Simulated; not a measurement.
# GaS/GaS (GaSe type bilayer): band gap by G0W0 on PBE, part 2 of 2

How far does one-shot GW move the PBE gap of GaS/GaS (GaSe type bilayer)?

PBE, then G0W0 on it, plane waves, PAW. Known limits of the many-body steps: not at the basis limit; coarse mesh for a sheet; no spin-orbit coupling.

So far. Step 2 (Bands along the symmetry lines): The gap is indirect, with the least direct gap 0.10 eV higher. Step 3 (G0W0 on the 6×6×1 mesh): The gap on the mesh goes from 2.10 eV to 3.06 eV, a correction of +0.96 eV. Between the two edge states, bare exchange in place of the xc potential would open the gap by 5.83 eV, and correlation takes back 4.86 eV. The start differs from the 2.07 eV found before because this mesh misses an edge.

**3. G0W0 on the 6×6×1 mesh (continued)**

Level of this step: G0W0 on PBE, plane waves, PAW; PAW set soft_1.

The parts of the quasiparticle energy at the two band edges (eV; QP = start + Σx + Σc − Vxc):

| run | edge | start | Σx | Σc | Vxc | Z | QP |
| --- | --- | --- | --- | --- | --- | --- | --- |
| G0W0 | valence top | -5.96 | -16.84 | 1.60 | -14.78 | 0.77 | -6.42 |
| G0W0 | conduction bottom | -3.86 | -8.29 | -3.27 | -12.06 | 0.79 | -3.35 |

The mesh misses an edge: the PBE gap is 2.10 eV on it and 2.07 eV over path and its own mesh together. Taking the shift of +0.96 eV as rigid gives 3.04 eV for the zone.

**4. Spin-orbit coupling**

Spin-orbit coupling can split or shift the edges; a non-collinear run measures by how much.

This step: DFT, PBE with spin-orbit coupling, plane waves, PAW; PAW set soft_1.

Contents of input.yaml:

```yaml
crystal:
  lattice:
    - [3.5934409483, 0.0, 0.0]
    - [-1.7967204741, 3.1120111482, 0.0]
    - [0.0, 0.0, 47.9]
  atoms:
    - { symbol: Ga, position: [0.3333333333, 0.6666666667, 0.4452437401] }
    - { symbol: Ga, position: [0.3333333333, 0.6666666667, 0.3941077785] }
    - { symbol: S, position: [0.6666666667, 0.3333333333, 0.467930262] }
    - { symbol: S, position: [0.6666666667, 0.3333333333, 0.3713226345] }
    - { symbol: Ga, position: [0.6666666667, 0.3333333333, 0.605892803] }
    - { symbol: Ga, position: [0.6666666667, 0.3333333333, 0.554759299] }
    - { symbol: S, position: [0.0, 0.0, 0.6286773655] }
    - { symbol: S, position: [0.0, 0.0, 0.5320610374] }
  periodic: [true, true, false]
kpoints:
  mp_grid: { grid: [6, 6, 1] }
  band_path:
    path:
      - [0.0, 0.0, 0.0]
      - [0.5, 0.0, 0.0]
      - [0.3333333333, 0.3333333333, 0.0]
      - [0.1, 0.0, 0.0]
    npoints: 1
hamiltonian:
  xc: pbe
  pseudopotentials: { kind: paw_fr, paw: { folder: soft_1 } }
scf:
  occupations: { method: fixed }
  n_extra_bands: 12
magnetization:
  noncollinear: true
  spin_orbit: true
output:
  eigenvalues: true
  write_density: true
  write_potential: true
  elf: true
  volumetric_format: npy
```

Run with:

```bash
$ dft run input.yaml --threads 4 --pin off --max-ram 17510MiB --backend cpu --events-out ev --progress --plain --runs-dir out
```

Numbers of over 12 decimals in the logs are rounded to 6 here.

Log:

```text
[...]
non-collinear run that drives no moment, with spin-orbit: no starting moment large enough to seed its density (crystal.atoms[].spin), no starting occupations that ask for one, no magnetisation constraint and no magnetic field, so the semilocal B_xc is pinned to zero
Crystal: 8 atoms, lattice volume = 535.657 Å³
Basis set: ecut = 420 eV, 10277 PW (Γ)
Bands: 88, of which v1, the nominal top of the filled ones, is band 76 counted from 1 (75 counted from 0)
Symmetry: 6 space group operations + 6 with time reversal
[...]
k-points: 7 of 36 (time reversal used)
Projection manifold: j_resolved (fully-relativistic pseudo-atomic orbitals)
[...]
SCF iter   1: F=—  HF=-18746.728353 eV  |F-HF|=—  |Δ(HF+E_count)|=         —  Δρ=2.48e-2  dr2=3.72e0  dr2_m=0.00e0 (ungated)  ethr=3.10e-3  |M|=0.00e0 ∫|m|=0.00e0 μB  |m|>n=0.0e0 m-floor=0.0e0 τ_xc=0.0e0  β_m=0.30  ⟨swp⟩=7.1  Hψ=3352  notcnv=0  defer=50
[...]
spin=Noncollinear: Resta preconditioning applied to the charge; magnetization (m_x, m_y, m_z) channels mix plain (no charge-response kernel on spin).
SCF iter   2: F=—  HF=-18746.011561 eV  |F-HF|=—  |Δ(HF+E_count)|=   7.17e-1  Δρ=1.64e-2  dr2=1.11e0  dr2_m=0.00e0 (ungated)  ethr=3.10e-3  |M|=0.00e0 ∫|m|=0.00e0 μB  |m|>n=0.0e0 m-floor=0.0e0 τ_xc=0.0e0  β_m=0.46  ⟨swp⟩=2.9  Hψ=986  notcnv=0  defer=49
[...]
SCF iter  11: F=-18745.870467 eV  HF=-18745.870467 eV  |F-HF|=5.68e-9  |Δ(HF+E_count)|=   3.03e-8  Δρ=2.02e-6  dr2=1.97e-8  dr2_m=0.00e0 (ungated)  ethr=1.32e-10  |M|=0.00e0 ∫|m|=0.00e0 μB  |m|>n=0.0e0 m-floor=0.0e0 τ_xc=0.0e0  ⟨swp⟩=22.9  Hψ=3718  notcnv=0
SCF 1 converged in 11 iterations: F = -18745.870467 eV  dr2 = 1.97e-8
[...]
SCF converged after 11 iterations
Magnetization: |M| = 0.0000 μB,  M = (+0.0000, +0.0000, +0.0000) μB
Absolute magnetization: 0.0000 μB (∫|m|)
  site 0: m = (+0.0000, +0.0000, +0.0000) μB, |m| = 0.0000 μB  (R = 0.97 Å)
  site 1: m = (+0.0000, +0.0000, +0.0000) μB, |m| = 0.0000 μB  (R = 0.97 Å)
  site 2: m = (+0.0000, +0.0000, +0.0000) μB, |m| = 0.0000 μB  (R = 0.97 Å)
  site 3: m = (+0.0000, +0.0000, +0.0000) μB, |m| = 0.0000 μB  (R = 0.97 Å)
  site 4: m = (+0.0000, +0.0000, +0.0000) μB, |m| = 0.0000 μB  (R = 0.97 Å)
  site 5: m = (+0.0000, +0.0000, +0.0000) μB, |m| = 0.0000 μB  (R = 0.97 Å)
  site 6: m = (+0.0000, +0.0000, +0.0000) μB, |m| = 0.0000 μB  (R = 0.97 Å)
  site 7: m = (+0.0000, +0.0000, +0.0000) μB, |m| = 0.0000 μB  (R = 0.97 Å)
Free energy (F): -18745.870467 eV
[...]
Internal energy: -18745.870467 eV  (E = F + TS)
E sigma→0 (E₀):  -18745.870467 eV
Fermi energy:    -5.956429 eV
[...]
--- Band table (eV; the first three rows and the last of 7) ---
  k-point 0: bands = [... 72 lower, -6.6763, -6.6763, -5.9564, -5.9564, -3.7864, -3.7864, -3.4094, -3.4094, ... 8 higher]
  k-point 1: bands = [... 72 lower, -6.4441, -6.4437, -5.9869, -5.9861, -2.7804, -2.7794, -2.6630, -2.6624, ... 8 higher]
  k-point 2: bands = [... 72 lower, -6.7743, -6.7719, -6.6398, -6.6373, -3.6159, -3.6156, -3.3998, -3.3989, ... 8 higher]
  k-point 6: bands = [... 72 lower, -7.6335, -7.6136, -7.5355, -7.5226, -3.5724, -3.5517, -3.5154, -3.4961, ... 8 higher]
```

Elapsed: 2 min, on 4 threads of Arm Neoverse N1, shared host; peak memory 3.4 GiB; 7.8 min of CPU time.

This step gave:

```yaml
gap: 2.072 eV
valence_top_at: k = (0.100, 0.000, 0.000)
conduction_bottom_at: M
least_direct_gap: 2.170 eV
cell_height: 47.90 Å
thickness_between_outer_atoms: 12.33 Å
ionisation_potential_top_face: 5.922 eV
electron_affinity_top_face: 3.850 eV
```

The gap is that of PBE.

With spin-orbit coupling the PBE gap goes from 2.073 eV to 2.072 eV, a change of −0.001 eV, read at the same corners and edge points and on the mesh. Added to the G0W0 gap, 3.037 eV (3.065 eV on the mesh, less 0.028 eV for edges off it), it gives 3.035 eV.

**5. Outcome**

```json
{
 "PBE gap": "2.07 eV, indirect",
 "G0W0 gap on the mesh": "3.06 eV, from k = Γ to k = (0.000, -0.500, 0.000)",
 "G0W0 gap over the zone (rigid shift)": "3.04 eV",
 "with the spin-orbit change": "3.04 eV",
 "GW settings": "6×6×1 mesh, 496 empty bands, screening to 55 eV, PAW set soft_1 files",
 "known limits": "not at the basis limit; coarse mesh for a sheet"
}
```

G0W0 changes the gap by +0.96 eV, from 2.10 eV to 3.06 eV on the mesh: the valence edge shifts by −0.46 eV and the conduction edge by +0.50 eV on the run's own scale; in a sheet such absolute shifts are far from their band limit. Z is 0.77 and 0.79 at the edges, as usual for well-defined quasiparticles. The GW step took 19 min, about 41 times the 28 s of the PBE step. The run is at finite bands, cutoff and mesh; with a second rung (237 bands and 30 eV gave 2.98 eV, 534 bands and 55 eV 3.06 eV), a line in one over the bands estimates the limit at 3.13 eV on this mesh. The mesh in the plane is coarse for a sheet; gap and any exciton binding can still move on denser ones.

[Paths, hosts, dates, memory and timing lines, banners, echoed tables and standing remarks are left out of the program output.]

[Logs are printed without paths, hosts, clocks, repeated set-up lines and the standing remarks that a program may print on its own settings, such as how far it seeks lower states.]

[Runs of the session that timed out or met a known fault of the program may be left out.]

[Cells called generated may have been cut or substituted from an entry of the Crystallography Open Database or the Materials Project.]

[Hosts, paths, dates, database ids (printed as entryN), source tags and the programs' standing remarks are cut or masked in the printed files.]
